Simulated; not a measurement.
**A ladder of settings on C(111) slab, H on the bottom face (117 atoms)**

Aim: see how far forces and energy of C(111) slab, H on the bottom face (117 atoms) move when the settings change, and what each change costs. A setting counts as converged where the r.m.s. difference of forces stays under 1 % of the r.m.s. force.

Program: an electronic-structure code. Level of theory: Kohn-Sham DFT, PBE+D3(BJ), PAW (set soft_2), plane waves. Results are calculated unless marked as measured.

## (1) Set-up

The cell holds 117 atoms: 108 C and 9 H. Its edges and angles: a = 7.567 Å, b = 7.567 Å, c = 23.902 Å, α = 90.0°, β = 90.0°, γ = 120.0°. It derives from C (diamond-structure). Diamond-structure C (a = 3.567 Å), (111) slab of 12 atomic planes, 3 x 3 surface cells, H on the broken bonds of the bottom face, 12 Å of vacuum; displaced by a Gaussian of 0.02 Å. Regions: slab, 108 atoms (108 C); hydrogen, 9 atoms (9 H). Vacuum lies along c.

What the set-up can't give: Beside vacuum, support functions can miss their usual error bounds without a warning. The main run has no spin polarisation, so any moments at edges, vacancies or dangling bonds can't form in it. The electron count is odd and the run has no spin polarisation.

## (2) Plane-wave single point

The first run fixes the reference, at a cutoff of 420 eV.

Contents of input.yaml:

```yaml
crystal:
  lattice:
    - [7.56675, 0.0, 0.0]
    - [-3.78337, 6.553, 0.0]
    - [0.0, 0.0, 23.90189]
  atoms:
    - { symbol: C, position: [0.44636, 0.89411, 0.31789] }
    - { symbol: C, position: [0.33013, 0.99984, 0.29723] }
    - { symbol: C, position: [0.22441, 0.78093, 0.4041] }
    - { symbol: C, position: [0.44432, 0.89064, 0.38248] }
    - { symbol: C, position: [0.33256, 0.00113, 0.49108] }
    - { symbol: C, position: [0.22723, 0.78237, 0.46955] }
    - { symbol: C, position: [0.44776, 0.89072, 0.57739] }
    - { symbol: C, position: [0.32868, 0.99877, 0.55656] }
    - { symbol: C, position: [0.22606, 0.7832, 0.66293] }
    - { symbol: C, position: [0.44608, 0.89189, 0.64197] }
    - { symbol: C, position: [0.33353, 0.99867, 0.74951] }
    - { symbol: C, position: [0.22756, 0.78049, 0.72753] }
    - { symbol: C, position: [0.44091, 0.55334, 0.31809] }
    - { symbol: C, position: [0.33373, 0.66581, 0.29658] }
    - { symbol: C, position: [0.22365, 0.44626, 0.40422] }
    - { symbol: C, position: [0.44706, 0.55739, 0.38222] }
    - { symbol: C, position: [0.33374, 0.66641, 0.49076] }
    - { symbol: C, position: [0.21864, 0.44146, 0.46934] }
    - { symbol: C, position: [0.44297, 0.55996, 0.57613] }
    - { symbol: C, position: [0.33473, 0.669, 0.55385] }
    - { symbol: C, position: [0.22483, 0.44372, 0.66203] }
    - { symbol: C, position: [0.44125, 0.55698, 0.64384] }
    - { symbol: C, position: [0.33142, 0.66919, 0.74946] }
    - { symbol: C, position: [0.22137, 0.44434, 0.72746] }
    - { symbol: C, position: [0.77414, 0.8907, 0.31831] }
    - { symbol: C, position: [0.65998, 0.99789, 0.29683] }
    - { symbol: C, position: [0.55018, 0.77892, 0.40395] }
    - { symbol: C, position: [0.77926, 0.88441, 0.38228] }
    - { symbol: C, position: [0.66764, 0.99942, 0.49042] }
    - { symbol: C, position: [0.55401, 0.76908, 0.46846] }
    - { symbol: C, position: [0.77897, 0.88652, 0.57629] }
    - { symbol: C, position: [0.66691, 0.00624, 0.55425] }
    - { symbol: C, position: [0.55634, 0.77981, 0.66257] }
    - { symbol: C, position: [0.78006, 0.88462, 0.64103] }
    - { symbol: C, position: [0.66557, 0.00133, 0.748] }
    - { symbol: C, position: [0.56076, 0.78018, 0.72936] }
    - { symbol: C, position: [0.44381, 0.22334, 0.31893] }
    - { symbol: C, position: [0.33205, 0.32795, 0.29858] }
    - { symbol: C, position: [0.22297, 0.11128, 0.40541] }
    - { symbol: C, position: [0.44586, 0.22135, 0.38312] }
    - { symbol: C, position: [0.33898, 0.33714, 0.49164] }
    - { symbol: C, position: [0.21958, 0.11034, 0.4695] }
    - { symbol: C, position: [0.44363, 0.22188, 0.57526] }
    - { symbol: C, position: [0.33566, 0.33152, 0.55641] }
    - { symbol: C, position: [0.22058, 0.10895, 0.66279] }
    - { symbol: C, position: [0.44299, 0.22101, 0.64092] }
    - { symbol: C, position: [0.33211, 0.33253, 0.74846] }
    - { symbol: C, position: [0.2228, 0.11342, 0.72781] }
    - { symbol: C, position: [0.77769, 0.55791, 0.31911] }
    - { symbol: C, position: [0.66701, 0.66717, 0.29625] }
    - { symbol: C, position: [0.55633, 0.44414, 0.40235] }
    - { symbol: C, position: [0.78283, 0.55643, 0.38402] }
    - { symbol: C, position: [0.66212, 0.66646, 0.49179] }
    - { symbol: C, position: [0.55565, 0.44842, 0.46902] }
    - { symbol: C, position: [0.77972, 0.54749, 0.57764] }
    - { symbol: C, position: [0.66292, 0.66283, 0.55594] }
    - { symbol: C, position: [0.55233, 0.44365, 0.6645] }
    - { symbol: C, position: [0.77675, 0.56296, 0.64282] }
    - { symbol: C, position: [0.66464, 0.66456, 0.74929] }
    - { symbol: C, position: [0.55998, 0.45025, 0.72696] }
    - { symbol: C, position: [0.11327, 0.89423, 0.31835] }
    - { symbol: C, position: [0.00644, 0.00722, 0.29642] }
    - { symbol: C, position: [0.88883, 0.77574, 0.40516] }
    - { symbol: C, position: [0.1109, 0.89044, 0.38125] }
    - { symbol: C, position: [0.99927, 0.99985, 0.48952] }
    - { symbol: C, position: [0.89054, 0.777, 0.47101] }
    - { symbol: C, position: [0.10667, 0.88637, 0.57671] }
    - { symbol: C, position: [0.99939, 0.99746, 0.55494] }
    - { symbol: C, position: [0.88874, 0.77306, 0.66236] }
    - { symbol: C, position: [0.11162, 0.89073, 0.64265] }
    - { symbol: C, position: [0.0002, 0.99854, 0.7465] }
    - { symbol: C, position: [0.88891, 0.77988, 0.72842] }
    - { symbol: C, position: [0.77923, 0.22245, 0.31844] }
    - { symbol: C, position: [0.66648, 0.33317, 0.29681] }
    - { symbol: C, position: [0.5629, 0.1173, 0.40485] }
    - { symbol: C, position: [0.78058, 0.22331, 0.38359] }
    - { symbol: C, position: [0.66452, 0.33378, 0.48966] }
    - { symbol: C, position: [0.55816, 0.11017, 0.4689] }
    [... 33 atom lines left out ...]
    - { symbol: H, position: [0.33574, 0.33458, 0.25279] }
    - { symbol: H, position: [0.66252, 0.66111, 0.25151] }
    - { symbol: H, position: [0.99613, 0.99732, 0.2501] }
    - { symbol: H, position: [0.66476, 0.33092, 0.2507] }
    - { symbol: H, position: [0.99967, 0.65902, 0.25242] }
    - { symbol: H, position: [0.00082, 0.32883, 0.251] }
kpoints:
  mp_grid: { grid: [2, 2, 1] }
hamiltonian:
  xc: pbe
  dispersion: d3bj
scf:
  occupations: { method: gaussian, width: 0.025 }
output:
  forces: true
  populations: true
  dos:
    method: { smearing: { sigma: 0.08 } }
    de: 0.1
    projected:
      site_lists:
        C: [C]
        H: [H]
        hydrogen: [108, 109, 110, 111, 112, 113, 114, 115, 116]
  eigenvalues: true
  write_density: true
  write_potential: true
  volumetric_format: npy
  elf: true
```

Command:

```bash
$ dft run input.yaml --threads 8 --pin off --max-ram 15872MiB --backend cpu --events-out ev --progress --plain --runs-dir out
```

Numbers of over 12 decimals in the logs are rounded to 6 here.

What it wrote:

```text
Engine: dft, x86_64-unknown-linux-gnu
Pseudopotentials: kind: paw
Pseudopotential: C, paw, valence charge 4, recommended cutoff 420 eV (normal), C.paw
Pseudopotential: H, paw, valence charge 1, recommended cutoff 420 eV (normal), H.paw
[... 5 lines on functional and potentials left out ...]
Crystal: 117 atoms, lattice volume = 1185.173 Å³
Basis set: ecut = 420 eV, 23131 PW (Γ), exchange–correlation on 108×108×320 points (8 copies of the dense FFT grid, shifted against one another)
Bands: 338, of which v1, the nominal top of the filled ones, is band 221 counted from 1 (220 counted from 0)
Symmetry: 1 space group operations
Space group: P1 (ITA 1), of the structure as read, at distance tolerance 1.1e-4 Å
k-points: 4
[... 5 lines on functional and potentials left out ...]
Initial density: superposition of atomic densities (neutral atoms: chi_scale 0, normalization atom), corrected by the library's trained network
Initial wavefunctions: pseudopotential atomic-orbital guess
Functional: x = pbe(κ = 0.804, μ = 0.219515), c = pbe(β = 0.066725)
SCF iter   1: F=—  HF=-27229.013303 eV  |F-HF|=—  |Δ(HF+E_count)|=         —  Δρ=1.85e-2  dr2=2.77e1  ethr=1.77e-3  ⟨swp⟩=7.8  Hψ=7529  notcnv=0  defer=351
preconditioner: auto → LDOS  [insulator: Δε(μ)=0.048 eV  Ē_g=16.272 eV  σ=0.025 eV  W_gap=0.81  n_scr=250 (ndim 8)  ℏωp=22.7 eV  f_vac=0.403  D(μ)=15.03/eV (n_scr^D=64)  ε∞_Penn≈2.9  β→1.0]
SCF iter   2: F=—  HF=-27227.690404 eV  |F-HF|=—  |Δ(HF+E_count)|=    1.32e0  Δρ=1.21e-2  dr2=4.59e0  ethr=1.77e-3  ⟨swp⟩=2.2  Hψ=1584  notcnv=0  defer=448
SCF iter   3: F=—  HF=-27227.889417 eV  |F-HF|=—  |Δ(HF+E_count)|=   1.99e-1  Δρ=8.72e-3  dr2=3.20e0  ethr=1.04e-3  ⟨swp⟩=2.2  Hψ=1984  notcnv=0  defer=442
SCF iter   4: F=—  HF=-27227.511722 eV  |F-HF|=—  |Δ(HF+E_count)|=   3.78e-1  Δρ=7.12e-3  dr2=1.93e0  ethr=7.25e-4  ⟨swp⟩=2.2  Hψ=1525  notcnv=0  defer=445
SCF iter   5: F=—  HF=-27227.382563 eV  |F-HF|=—  |Δ(HF+E_count)|=   1.29e-1  Δρ=5.58e-3  dr2=1.11e0  ethr=4.37e-4  ⟨swp⟩=2.2  Hψ=1570  notcnv=0  defer=442
SCF iter   6: F=—  HF=-27227.318395 eV  |F-HF|=—  |Δ(HF+E_count)|=   6.42e-2  Δρ=4.53e-3  dr2=6.41e-1  ethr=2.52e-4  ⟨swp⟩=2.0  Hψ=933  notcnv=0  defer=442
SCF iter   7: F=—  HF=-27227.297039 eV  |F-HF|=—  |Δ(HF+E_count)|=   2.14e-2  Δρ=3.35e-3  dr2=3.27e-1  ethr=1.45e-4  ⟨swp⟩=2.5  Hψ=1933  notcnv=0  defer=442
SCF iter   8: F=—  HF=-27227.294989 eV  |F-HF|=—  |Δ(HF+E_count)|=   2.05e-3  Δρ=2.16e-3  dr2=1.47e-1  ethr=7.41e-5  ⟨swp⟩=2.8  Hψ=1575  notcnv=0  defer=442
SCF iter   9: F=—  HF=-27227.277834 eV  |F-HF|=—  |Δ(HF+E_count)|=   1.72e-2  Δρ=1.33e-3  dr2=4.45e-2  ethr=3.33e-5  ⟨swp⟩=2.8  Hψ=1565  notcnv=0  defer=442
SCF iter  10: F=—  HF=-27227.277325 eV  |F-HF|=—  |Δ(HF+E_count)|=   5.10e-4  Δρ=9.13e-4  dr2=1.92e-2  ethr=1.01e-5  ⟨swp⟩=3.2  Hψ=1688  notcnv=0  defer=442
[...]
SCF iter  19: F=—  HF=-27227.277053 eV  |F-HF|=—  |Δ(HF+E_count)|=   3.37e-4  Δρ=4.26e-5  dr2=4.02e-5  ethr=1.65e-8  ⟨swp⟩=2.0  Hψ=1047  notcnv=0  defer=439
SCF iter  20: F=—  HF=-27227.277064 eV  |F-HF|=—  |Δ(HF+E_count)|=   1.13e-5  Δρ=2.68e-5  dr2=1.54e-5  ethr=9.13e-9  ⟨swp⟩=2.8  Hψ=1433  notcnv=0  defer=439
SCF iter  21: F=—  HF=-27227.277073 eV  |F-HF|=—  |Δ(HF+E_count)|=   8.90e-6  Δρ=1.76e-5  dr2=6.72e-6  ethr=3.50e-9  ⟨swp⟩=2.0  Hψ=1247  notcnv=0  defer=439
SCF iter  22: F=—  HF=-27227.277074 eV  |F-HF|=—  |Δ(HF+E_count)|=   1.16e-6  Δρ=1.30e-5  dr2=3.37e-6  ethr=1.52e-9  ⟨swp⟩=2.0  Hψ=1144  notcnv=0  defer=439
SCF iter  23: F=—  HF=-27227.277075 eV  |F-HF|=—  |Δ(HF+E_count)|=   6.36e-7  Δρ=9.25e-6  dr2=2.06e-6  ethr=7.64e-10  ⟨swp⟩=2.0  Hψ=1335  notcnv=0  defer=439
SCF iter  24: F=—  HF=-27227.277077 eV  |F-HF|=—  |Δ(HF+E_count)|=   2.03e-6  Δρ=6.14e-6  dr2=9.31e-7  ethr=4.68e-10  ⟨swp⟩=2.2  Hψ=1303  notcnv=0  defer=439
SCF iter  25: F=—  HF=-27227.277077 eV  |F-HF|=—  |Δ(HF+E_count)|=   6.01e-7  Δρ=3.60e-6  dr2=4.29e-7  ethr=2.11e-10  ⟨swp⟩=2.0  Hψ=1264  notcnv=0  defer=439
SCF iter  26: F=—  HF=-27227.277077 eV  |F-HF|=—  |Δ(HF+E_count)|=   1.98e-8  Δρ=2.90e-6  dr2=2.25e-7  ethr=9.74e-11  ⟨swp⟩=2.0  Hψ=1372  notcnv=0  defer=439
SCF iter  27: F=—  HF=-27227.277078 eV  |F-HF|=—  |Δ(HF+E_count)|=   5.19e-7  Δρ=2.07e-6  dr2=1.19e-7  ethr=5.10e-11  ⟨swp⟩=2.2  Hψ=1691  notcnv=0  defer=439
SCF iter  28: F=-27227.277078 eV  HF=-27227.277078 eV  |F-HF|=8.77e-8  |Δ(HF+E_count)|=   1.21e-7  Δρ=1.64e-6  dr2=7.14e-8  ethr=2.27e-11  ⟨swp⟩=32.5  Hψ=16558  notcnv=0
SCF 1 converged in 28 iterations: F = -27227.277078 eV  dr2 = 7.14e-8
  greatest PAW one-centre occupation: 0.662 electrons in one spin orbital (limit 2), on the C atom at site 34 (counted from 0), in its partial waves of l = 0
WARN: The output density's exchange-correlation potential varies sharply where the density is thin. Do not read a vacuum level from v_tot or v_xc, or from such a field of the output density. On a cell that repeats whose density bears no net charge and no dipole along the vacuum's axis use v_es (v_loc + v_h of the components); [...]
SCF converged after 28 iterations
Free energy (F): -27227.277078 eV
Harris-Foulkes:  -27227.277078 eV  (|F-HF|=8.77e-8)
Internal energy: -27227.251397 eV  (E = F + TS)
E sigma→0 (E₀):  -27227.264237 eV
Entropy (-TS):   -0.025682 eV (-0.220 meV/atom)
Fermi energy:    5.600721 eV
--- Per-component energies (eV) ---
  E_band       = -1809.309743
  E_kinetic    = 10038.585225
  E_local      = -324919.377282  (includes V_loc(G=0)·N_el)
  E_nonlocal   = 2900.418637
  E_hartree    = 158750.120241
  E_xc         = -5322.654213
  E_vxc        = -6608.755024  (∫ρ·V_xc dr)
  E_paw        = -10716.762130  (= ΣΔE_a)
  E_vpaw       = -720.314529  (= ΣTr[D̂ρ^β])
  E_aug_tail   = -0.011252  (compensation charges beyond the density's cutoff)
  E_ewald      = 142061.104810
  E_disp       = -18.675433  (pairwise vdW)
  E_smearing   = -0.025682  (= −TS)
  E_closure    = 0.000000  (closes the sum)
  Σ components = -27227.277078   (vs F -27227.277078, Δ=0.00e0)
--- Forces (eV/Å), atoms counted from 1 ---
  atom   1  C     -0.71661293    -1.57256829    -0.37996290
  atom   2  C      0.91431272     0.91181822     0.67148725
  atom   3  C     -0.55006323     0.02679726     0.14378621
  atom   4  C      0.24561452     0.59202011     0.22979601
  atom   5  C      0.44258986    -0.27639461     0.00041173
  atom   6  C     -0.70706717    -0.82153102    -0.61436404
  atom   7  C     -0.97782309     0.39257879    -0.85272138
  atom   8  C      1.00732005     0.04398350    -1.14722665
  atom   9  C     -0.16943582    -1.08187247    -0.41731471
  atom  10  C      0.57541886    -0.20534951     0.04906091
  atom  11  C      0.05082653     0.87914136    -3.82033181
  atom  12  C     -1.12932883    -0.11828186     4.16882481
  atom  13  C      0.95798201     0.50008913    -0.57611074
  atom  14  C     -0.04726094     0.41796279     1.70648340
[...]
atom 116  H      0.04385157     0.23194037    -0.64713838
  atom 117  H     -0.21436290     0.11481813     0.73672264
  max |Σ_I F_I| component: 1.89e-4 eV/Å
--- Band table (eV) ---
  k-point 0: bands = ["-16.8606", "-16.2343", "-15.3762", "-14.2926", [... 322 levels ...], "13.6236", "13.6420", "13.6635", "13.9949", "14.1455", "14.1624", "14.2365", "14.2585", "14.2938", "14.3187", "14.3438", "14.3754"]
[...]
--- Löwdin populations: 117 sites ---
  site symbol       q [e]
     0      C      3.9621
     1      C      4.1290
     2      C      3.9861
[...]
116      H      0.8584
  spilling = 0.004689 (of n_electrons = 441.000000)
```

The job ended after 26 s (8 threads of AMD EPYC 9R45, shared host; peak memory 7.3 GiB).

The column dr2 measures how far the density is from self-consistency, as an energy; F and HF (Harris–Foulkes) agree once it is small.

The program notes that the exchange-correlation potential is rough where the density is thin.

Read from the output:

```
free energy                             : -27227.2771 eV
free energy per atom                    : -232.7118 eV/atom
SCF cycles                              : 28
r.m.s. force component                  : 1.271 eV/Å
longest force                           : 5.132 eV/Å
Fermi energy                            : 5.601 eV
levels partly filled by over 2 per cent : 12
spilling of the projection              : 0.004689
```

The r.m.s. force component of 1.3 eV/Å sets the scale for the differences below.

(Part 1 of 4 ends here.)

[Logs are printed without paths, hosts, clocks, repeated set-up lines and the standing remarks that a program may print on its own settings, such as how far it seeks lower states.]

[Hosts, paths, dates, database ids (printed as entryN), source tags and the programs' standing remarks are cut or masked in the printed files.]
